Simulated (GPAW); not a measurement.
# Ballistic transport through a Rh chain with one Ti atom in line, from relaxation to T(E)

How well does a Rh chain with one Ti atom in line conduct once its atoms have relaxed, and how much do cheaper levels lose?

Program: GPAW 26.7.0. Level of theory: GPAW LCAO, PAW setups; relaxation of the junction within the symmetry of its start, lead ends held, in the first sound run; inputs show where later runs differ. Results are calculated unless marked as measured.

### 1. Set-up

The cell holds 17 atoms: 16 Rh and 1 Ti. Its edges and angles: a = 9.000 Å, b = 9.000 Å, c = 38.967 Å, α = 90.0°, β = 90.0°, γ = 90.0°. Regions: left lead, 8 atoms (8 Rh); channel, 1 atom (1 Ti); right lead, 8 atoms (8 Rh). Vacuum lies along a and b. The structure is stacked along c, and the current runs across the ab planes.

### 2. Relaxing the atoms

Transmission follows bond lengths closely, so the atoms between the held lead ends are relaxed first, within whatever symmetry the start has.

run.py

```python
import json
from ase import Atoms
from ase.constraints import FixAtoms
from ase.optimize import BFGS
from gpaw import GPAW, FermiDirac

device = Atoms(
    ['Rh', 'Rh', 'Rh', 'Rh', 'Rh', 'Rh', 'Rh', 'Rh', 'Ti', 'Rh', 'Rh', 'Rh', 'Rh', 'Rh', 'Rh', 'Rh', 'Rh'],
    positions=[
        [4.50000, 4.50000, 1.15000],
        [4.50000, 4.50000, 3.45000],
        [4.50000, 4.50000, 5.75000],
        [4.50000, 4.50000, 8.05000],
        [4.50000, 4.50000, 10.35000],
        [4.50000, 4.50000, 12.65000],
        [4.50000, 4.50000, 14.95000],
        [4.50000, 4.50000, 17.25000],
        [4.50000, 4.50000, 19.48340],
        [4.50000, 4.50000, 21.71680],
        [4.50000, 4.50000, 24.01680],
        [4.50000, 4.50000, 26.31680],
        [4.50000, 4.50000, 28.61680],
        [4.50000, 4.50000, 30.91680],
        [4.50000, 4.50000, 33.21680],
        [4.50000, 4.50000, 35.51680],
        [4.50000, 4.50000, 37.81680]],
    cell=[[9.0, 0.0, 0.0], [0.0, 9.0, 0.0], [0.0, 0.0, 38.9668]],
    pbc=True)

device.set_constraint(FixAtoms([0, 1, 2, 3, 4, 5, 6, 10, 11, 12, 13, 14, 15, 16]))
device.calc = GPAW(mode='lcao', basis='dzp', xc='PBE', h=0.18,
                   kpts={'size': (1, 1, 2), 'gamma': True},
                   symmetry={'tolerance': 1e-3, 'extra_ids': [1, 1, 1, 1, 1, 1, 1, 0, 0, 0, 1, 1, 1, 1, 1, 1, 1]},
                   occupations=FermiDirac(0.1), maxiter=250,
                   mixer=dict(beta=0.1, nmaxold=8, weight=100.0),
                   convergence=dict(density=0.0001), txt='relax.txt')
path = []
opt = BFGS(device, maxstep=0.15)
opt.attach(lambda: path.append((device.get_potential_energy(), device.positions.tolist(), device.get_forces().tolist())))
relaxed = bool(opt.run(fmax=0.05, steps=50))
json.dump(dict(relaxed=relaxed, path=path, positions=device.positions.tolist(), moments=device.get_magnetic_moments().tolist(),
               forces=device.get_forces(apply_constraint=False).tolist()), open('result.json', 'w'))
```

Command:

```sh
> OMP_NUM_THREADS=1 OPENBLAS_NUM_THREADS=1 python run.py
```

The program printed:

```text
Step          Energy          fmax
BFGS:    0      -59.489971        2.527508
BFGS:    1      -59.650093        1.900336
BFGS:    2      -59.840118        0.224936
BFGS:    3      -59.842402        0.023149
```

Run time: 13 min. Hardware: 1 thread of Arm Neoverse V1, shared host; peak memory 2.1 GiB.

Relaxation path:

```csv
step,energy less that of the first step (eV),largest force (eV/Å)
1,0.0000,2.5275
2,-0.1599,1.9003
3,-0.3507,0.2249
4,-0.3527,0.0231
```

The atoms that moved most (Å):

```csv
atom,dx,dy,dz,length
Rh8,0.000,0.000,0.134,0.134
Rh10,0.000,0.000,-0.134,0.134
```

The relaxation lowered the energy of the cell by 0.353 eV (energies extrapolated to zero smearing; the optimiser's log prints free energies). The largest force left on a free atom is 0.023 eV/Å.

### 3. GPAW, dzp

The script solves lead and junction separately, takes H and S in the orbital basis, and joins semi-infinite leads through their self-energies; the dzp basis is the working standard.

This step: GPAW LCAO, PAW setups; Landauer transmission from Green's functions with principal layers (ASE), zero bias (GPAW 26.7.0).

run.py

```python
import json
import numpy as np
from ase import Atoms
from ase.transport.calculators import TransportCalculator
from gpaw import GPAW, FermiDirac
from gpaw.lcao.tools import get_lcao_hamiltonian
from scipy.linalg import eigh

# The junction with lead layers at both ends, along the third cell vector
device = Atoms(
    ['Rh', 'Rh', 'Rh', 'Rh', 'Rh', 'Rh', 'Rh', 'Rh', 'Ti', 'Rh', 'Rh', 'Rh', 'Rh', 'Rh', 'Rh', 'Rh', 'Rh'],
    positions=[
        [4.50000, 4.50000, 1.15000],
        [4.50000, 4.50000, 3.45000],
        [4.50000, 4.50000, 5.75000],
        [4.50000, 4.50000, 8.05000],
        [4.50000, 4.50000, 10.35000],
        [4.50000, 4.50000, 12.65000],
        [4.50000, 4.50000, 14.95000],
        [4.50000, 4.50000, 17.38393],
        [4.50000, 4.50000, 19.48340],
        [4.50000, 4.50000, 21.58287],
        [4.50000, 4.50000, 24.01680],
        [4.50000, 4.50000, 26.31680],
        [4.50000, 4.50000, 28.61680],
        [4.50000, 4.50000, 30.91680],
        [4.50000, 4.50000, 33.21680],
        [4.50000, 4.50000, 35.51680],
        [4.50000, 4.50000, 37.81680]],
    cell=[[9.0, 0.0, 0.0], [0.0, 9.0, 0.0], [0.0, 0.0, 38.9668]],
    pbc=True)

# One principal layer of the lead: the first 5 atoms of the device
lead = Atoms(
    ['Rh', 'Rh', 'Rh', 'Rh', 'Rh'],
    positions=[
        [4.50000, 4.50000, 1.15000],
        [4.50000, 4.50000, 3.45000],
        [4.50000, 4.50000, 5.75000],
        [4.50000, 4.50000, 8.05000],
        [4.50000, 4.50000, 10.35000]],
    cell=[[9.0, 0.0, 0.0], [0.0, 9.0, 0.0], [0.0, 0.0, 11.5]],
    pbc=True)

settings = dict(mode='lcao', basis='dzp', xc='PBE', h=0.2,
                occupations=FermiDirac(0.1), maxiter=250,
                mixer=dict(beta=0.1, nmaxold=8, weight=100.0),
                convergence=dict(density=0.0001))
energies = np.arange(-2, 2 + 1e-9, 0.025)
eta = 0.0001
n1, n2 = 1, 1
# k and -k transmit alike, so half of the mesh across the current serves
mesh = [(i, j) for i in range(n1) for j in range(n2) if (i, j) <= (-i % n1, -j % n2)]
weights = np.array([1 if (i, j) == (-i % n1, -j % n2) else 2 for i, j in mesh]) / (n1 * n2)

# [... helper functions left out ...]
fermi_lead = ground_state(lead, (1, 1, 10), 'lead.txt')
fermi_device = ground_state(device, (1, 1, 2), 'device.txt')
# [... loop over the mesh left out, but for ...]
        # Shift the lead onto the potential of the device's first layer
        shift = ((H[:, 0, 0] - H0[:, 0, 0]) / S0[0, 0]).real.mean()
# [...]
kT = 8.617333e-5 * 300
bias = [0.1, 0.2, 0.5, 1.0, 1.5, 2.0]
# [... integrals and printing left out ...]
```

The program printed:

```text
basis functions: device 461, principal layer 135
Fermi level: lead -3.7264 eV, device -3.6324 eV; lead shifted by 0.0027 eV
largest coupling past the next layer 2.07e-04 eV, largest misfit of the first layer 0.159 eV
  E-E_F (eV)   T (one spin)  [channel counts left out]
    -2.000    2.9346e+00
    -1.975    2.9084e+00
    -1.950    2.8778e+00
    -1.925    2.8432e+00
    -1.900    2.8049e+00
    -1.875    2.7636e+00
    -1.850    2.7197e+00
    -1.825    2.6737e+00
    -1.800    2.6263e+00
    -1.775    2.5778e+00
    -1.750    2.5287e+00
    -1.725    2.4794e+00
    -1.700    2.4303e+00
    -1.675    2.3816e+00
    -1.650    2.3337e+00
    -1.625    2.2868e+00
[...]
1.825    9.9891e-01
     1.850    9.9899e-01
     1.875    9.9897e-01
     1.900    9.9883e-01
     1.925    9.9854e-01
     1.950    9.9806e-01
     1.975    9.9733e-01
     2.000    9.9626e-01
conductance at 300 K: 2.0147 G0 a cell; thermopower 6.928 uV/K
current from the zero-bias T(E) at 0.1 V: 15.723 uA
current from the zero-bias T(E) at 0.2 V: 32.085 uA
current from the zero-bias T(E) at 0.5 V: 83.537 uA
current from the zero-bias T(E) at 1.0 V: 167.3 uA
current from the zero-bias T(E) at 1.5 V: 265.15 uA
current from the zero-bias T(E) at 2.0 V: 332.82 uA
```

The job ended after 5 min (1 thread; peak memory 1.6 GiB).

Numbers from this step:

```
conductance                                    : 2.015 G₀
largest coupling past the next principal layer : 2.07e-4 eV
largest misfit of the first principal layer    : 0.1587 eV
shift that aligns the lead                     : 0.002708 eV
basis functions of the junction                : 461
basis functions of a principal layer           : 135
transmission at the Fermi level (one spin)     : 1.984
```

One spin. Table of transmission, zone mean by energy, zero at the Fermi level:

```csv
energy (eV),"transmission, zone mean"
-2.000,2.93
-1.900,2.80
-1.800,2.63
-1.700,2.43
-1.600,2.24
-1.500,2.07
-1.400,1.93
-1.300,1.81
-1.200,1.70
-1.100,1.72
-1.000,1.34
-0.900,1.90
-0.800,3.34
-0.750,3.93
-0.700,3.74
-0.600,3.92
-0.500,3.35
-0.400,2.64
-0.300,2.41
-0.200,2.64
-0.150,2.80
-0.100,2.44
0.000,1.98
0.100,1.92
0.200,1.83
0.300,1.72
0.400,1.59
0.500,1.46
0.600,1.35
0.700,1.25
0.800,1.16
0.900,1.08
1.000,1.03
1.100,0.988
1.200,0.989
1.300,0.991
1.400,0.992
1.500,0.994
1.600,0.996
1.700,0.998
1.800,0.999
1.900,0.999
2.000,0.996
```

Not self-consistent under bias; the bias window is split evenly. The current through one cell, from the zero-bias transmission by bias:

```csv
bias (V),"current through one cell, from the zero-bias transmission (μA)"
0.100,15.7
0.200,32.1
0.500,83.5
1.000,167
1.500,265
2.000,333
```

Table of transmission of the three most open eigenchannels by energy, zero at the Fermi level:

```csv
energy (eV),channel 1,channel 2,channel 3
-2.000,0.986,0.974,0.974
-1.900,0.977,0.914,0.914
-1.800,0.966,0.830,0.830
-1.700,0.953,0.739,0.739
-1.600,0.937,0.652,0.652
-1.500,0.920,0.576,0.576
-1.400,0.902,0.513,0.513
-1.300,0.885,0.461,0.461
-1.200,0.879,0.412,0.412
-1.100,0.948,0.385,0.385
-1.000,0.608,0.358,0.358
-0.900,0.658,0.475,0.336
-0.800,0.720,0.711,0.642
-0.700,0.901,0.898,0.714
-0.600,0.985,0.985,0.770
-0.500,0.835,0.685,0.684
-0.400,0.902,0.508,0.314
-0.300,0.952,0.476,0.304
-0.200,0.978,0.452,0.304
-0.100,0.990,0.433,0.299
0.000,0.995,0.419,0.285
0.100,0.998,0.401,0.261
0.200,0.998,0.372,0.231
0.300,0.998,0.326,0.197
0.400,0.997,0.263,0.165
0.500,0.994,0.194,0.136
0.600,0.992,0.132,0.111
0.700,0.989,0.0891,0.0891
0.800,0.987,0.0675,0.0675
0.900,0.987,0.0446,0.0446
1.000,0.987,0.0199,0.0199
1.100,0.988,7.7e-6,2.1e-9
1.200,0.989,7.7e-6,1.2e-11
1.300,0.991,7.7e-6,7.4e-12
1.400,0.992,7.8e-6,7.4e-12
1.500,0.994,7.8e-6,7.4e-12
1.600,0.996,7.9e-6,7.4e-12
1.700,0.998,7.9e-6,7.4e-12
1.800,0.999,7.9e-6,7.3e-12
1.900,0.999,8.0e-6,7.3e-12
2.000,0.996,8.0e-6,7.3e-12
```

Couplings past the next layer reach 2.1e-4 eV, small enough to drop; the matrix elements of the cell's first layer differ from the bulk lead's by up to 0.16 eV. That layer keeps its own values in the calculation, and only beyond it is the lead taken as perfect. The Fermi levels of lead and junction count from different zeros of potential, one for each periodic cell; with both set to zero, the small remaining shift is what aligns them. By hand: G = 2.015 × 77.48 μS = 156 μS, a resistance of 6.41 kΩ; at 0.1 V a linear junction would pass 15.6 μA, and the integral over the bias window gives 15.7 μA.

### 4. GPAW, szp: basis = "szp(dzp)"

One radial function a shell plus polarisation makes the matrices smaller; the question is what that costs.

run.py, as its differences from that of step 3:

```diff
@@ -44,3 +44,3 @@
 
-settings = dict(mode='lcao', basis='dzp', xc='PBE', h=0.2,
+settings = dict(mode='lcao', basis='szp(dzp)', xc='PBE', h=0.2,
                 occupations=FermiDirac(0.1), maxiter=250,
```

The program printed:

```text
basis functions: device 256, principal layer 75
Fermi level: lead -3.6290 eV, device -3.5185 eV; lead shifted by 0.0034 eV
largest coupling past the next layer 2.08e-04 eV, largest misfit of the first layer 0.161 eV
  E-E_F (eV)   T (one spin)  [channel counts left out]
    -2.000    2.9352e+00
    -1.975    2.9086e+00
    -1.950    2.8774e+00
    -1.925    2.8421e+00
    -1.900    2.8032e+00
    -1.875    2.7611e+00
    -1.850    2.7165e+00
    -1.825    2.6698e+00
    -1.800    2.6217e+00
    -1.775    2.5725e+00
    -1.750    2.5228e+00
    -1.725    2.4730e+00
    -1.700    2.4234e+00
    -1.675    2.3743e+00
    -1.650    2.3261e+00
    -1.625    2.2790e+00
[...]
1.825    9.9898e-01
     1.850    9.9886e-01
     1.875    9.9857e-01
     1.900    9.9806e-01
     1.925    9.9727e-01
     1.950    9.9612e-01
     1.975    9.9446e-01
     2.000    9.9214e-01
conductance at 300 K: 2.0437 G0 a cell; thermopower 9.151 uV/K
current from the zero-bias T(E) at 0.1 V: 15.995 uA
current from the zero-bias T(E) at 0.2 V: 32.822 uA
current from the zero-bias T(E) at 0.5 V: 85.463 uA
current from the zero-bias T(E) at 1.0 V: 172.82 uA
current from the zero-bias T(E) at 1.5 V: 270.12 uA
current from the zero-bias T(E) at 2.0 V: 328.92 uA
```

The job ended after 3 min (1 thread; peak memory 1.5 GiB).

Numbers from this step:

| Property | Result |
| --- | --- |
| conductance | 2.044 G₀ |
| largest coupling past the next principal layer | 2.08e-4 eV |
| largest misfit of the first principal layer | 0.1610 eV |
| shift that aligns the lead | 0.003377 eV |
| basis functions of the junction | 256 |
| basis functions of a principal layer | 75 |
| transmission at the Fermi level (one spin) | 1.994 |

One spin. Table of transmission, zone mean by energy, zero at the Fermi level:

energy (eV), transmission, zone mean and a bar from the least value:
```
   -2.000       2.94 ####################
   -1.800       2.62 ################
   -1.600       2.23 #############
   -1.400       1.92 #########
   -1.200       1.73 ########
   -1.000       1.35 ####
   -0.800       2.25 #############
   -0.600       3.82 #############################
   -0.550       3.96 ##############################
   -0.400       2.87 ###################
   -0.200       2.68 #################
   -0.150       2.94 ####################
    0.000       1.99 ##########
    0.200       1.83 #########
    0.400       1.57 ######
    0.600       1.32 ###
    0.800       1.14 ##
    1.000       1.02 
    1.200       0.99 
    1.400       0.99 
    1.600       1.00 
    1.800       1.00 
    2.000       0.99
```

Not self-consistent under bias; the bias window is split evenly. Current through one cell, from the zero-bias transmission against bias:

```csv
bias (V),"current through one cell, from the zero-bias transmission (μA)"
0.100,16.0
0.200,32.8
0.500,85.5
1.000,173
1.500,270
2.000,329
```

Transmission of the three most open eigenchannels against energy, zero at the Fermi level:

```csv
energy (eV),channel 1,channel 2,channel 3
-2.000,0.987,0.974,0.974
-1.800,0.968,0.827,0.827
-1.600,0.938,0.647,0.647
-1.400,0.904,0.509,0.509
-1.200,0.898,0.418,0.418
-1.000,0.627,0.358,0.358
-0.800,0.628,0.568,0.321
-0.600,0.930,0.929,0.787
-0.400,0.918,0.495,0.421
-0.200,0.984,0.441,0.319
0.000,0.997,0.414,0.292
0.200,0.998,0.367,0.234
0.400,0.995,0.250,0.163
0.600,0.990,0.119,0.108
0.800,0.986,0.0628,0.0628
1.000,0.987,0.0155,0.0155
1.200,0.989,2.5e-6,7.1e-12
1.400,0.993,2.6e-6,0
1.600,0.997,2.6e-6,0
1.800,0.999,2.7e-6,0
2.000,0.992,2.7e-6,0
```

The conductance, 2.04 G₀, lies 1.4 % above that of the dzp run.

### 5. GPAW, sz: basis = "sz(dzp)"

The minimal basis is the cheapest rung: no second zeta and no polarisation.

run.py, as its differences from that of step 4:

```diff
@@ -44,3 +44,3 @@
 
-settings = dict(mode='lcao', basis='szp(dzp)', xc='PBE', h=0.2,
+settings = dict(mode='lcao', basis='sz(dzp)', xc='PBE', h=0.2,
                 occupations=FermiDirac(0.1), maxiter=250,
```

The program printed:

```text
basis functions: device 205, principal layer 60
Fermi level: lead -3.6415 eV, device -3.5332 eV; lead shifted by 0.0042 eV
largest coupling past the next layer 2.07e-04 eV, largest misfit of the first layer 0.094 eV
  E-E_F (eV)   T (one spin)  [channel counts left out]
    -2.000    2.9351e+00
    -1.975    2.9098e+00
    -1.950    2.8804e+00
[...]
1.975    9.8382e-01
     2.000    9.7820e-01
conductance at 300 K: 2.1264 G0 a cell; thermopower 10.04 uV/K
current from the zero-bias T(E) at 0.1 V: 16.659 uA
current from the zero-bias T(E) at 0.2 V: 34.229 uA
current from the zero-bias T(E) at 0.5 V: 89.06 uA
current from the zero-bias T(E) at 1.0 V: 179.8 uA
current from the zero-bias T(E) at 1.5 V: 279.24 uA
current from the zero-bias T(E) at 2.0 V: 342.51 uA
```

It took 1.8 min on 1 thread; peak memory 1.4 GiB.

This step gave:

- conductance: 2.126 G₀
- largest coupling past the next principal layer: 2.07e-4 eV
- largest misfit of the first principal layer: 0.09386 eV
- shift that aligns the lead: 0.004230 eV
- basis functions of the junction: 205
- basis functions of a principal layer: 60
- transmission at the Fermi level (one spin): 2.067

One spin. Table of transmission, zone mean by energy, zero at the Fermi level:

energy (eV), transmission, zone mean and a bar from the least value:
```
   -2.000       2.94 ###################
   -1.900       2.81 ##################
   -1.800       2.64 ################
   -1.700       2.46 ###############
   -1.600       2.29 #############
   -1.500       2.13 ###########
   -1.400       2.00 ##########
   -1.300       1.90 #########
   -1.200       1.88 #########
   -1.100       1.45 #####
   -1.000       1.69 #######
   -0.900       1.91 #########
   -0.800       2.38 ##############
   -0.700       4.01 ##############################
   -0.600       3.89 #############################
   -0.550       4.04 ##############################
   -0.500       3.91 #############################
   -0.400       3.01 ####################
   -0.300       2.61 ################
   -0.200       2.81 ##################
   -0.150       3.08 #####################
   -0.100       2.75 #################
    0.000       2.07 ###########
    0.100       2.00 ##########
    0.200       1.89 #########
    0.300       1.76 ########
    0.400       1.61 ######
    0.500       1.47 #####
    0.600       1.34 ####
    0.700       1.24 ###
    0.800       1.15 ##
    0.900       1.08 #
    1.000       1.02 
    1.100       0.99 
    1.200       0.99 
    1.300       0.99 
    1.400       1.00 
    1.500       1.00 
    1.600       1.00 
    1.700       1.00 
    1.800       1.00 
    1.900       0.99 
    2.000       0.98
```

The conductance, 2.13 G₀, lies 5.5 % above that of the dzp run.

### 6. LDA in the dzp basis: xc = "LDA"

Back in the dzp basis, the functional changes from PBE to LDA, to set the spread between functionals beside that between bases.

run.py, as its differences from that of step 5:

```diff
@@ -44,3 +44,3 @@
 
-settings = dict(mode='lcao', basis='sz(dzp)', xc='PBE', h=0.2,
+settings = dict(mode='lcao', basis='dzp', xc='LDA', h=0.2,
                 occupations=FermiDirac(0.1), maxiter=250,
```

The program printed:

```text
basis functions: device 461, principal layer 135
Fermi level: lead -4.0648 eV, device -3.9671 eV; lead shifted by 0.0031 eV
largest coupling past the next layer 2.18e-04 eV, largest misfit of the first layer 0.154 eV
  E-E_F (eV)   T (one spin)  [channel counts left out]
    -2.000    2.9359e+00
    -1.975    2.9107e+00
    -1.950    2.8811e+00
[...]
1.975    9.9623e-01
     2.000    9.9475e-01
conductance at 300 K: 2.0794 G0 a cell; thermopower 8.992 uV/K
current from the zero-bias T(E) at 0.1 V: 16.262 uA
current from the zero-bias T(E) at 0.2 V: 33.258 uA
current from the zero-bias T(E) at 0.5 V: 86.109 uA
current from the zero-bias T(E) at 1.0 V: 173.84 uA
current from the zero-bias T(E) at 1.5 V: 274.11 uA
current from the zero-bias T(E) at 2.0 V: 343.27 uA
```

Wall time 4.4 min (1 thread); peak memory 1.6 GiB.

This step gave:

```
conductance                                    : 2.079 G₀
largest coupling past the next principal layer : 2.18e-4 eV
largest misfit of the first principal layer    : 0.1536 eV
shift that aligns the lead                     : 0.003131 eV
basis functions of the junction                : 461
basis functions of a principal layer           : 135
transmission at the Fermi level (one spin)     : 2.028
```

The conductance, 2.08 G₀, lies 3.2 % above that of the dzp run.

[end of part 1 of 2]

[Logs are printed without paths, hosts, clocks, repeated set-up lines and the standing remarks that a program may print on its own settings, such as how far it seeks lower states.]

[Hosts, paths, dates, database ids (printed as entryN), source tags and the programs' standing remarks are cut or masked in the printed files.]
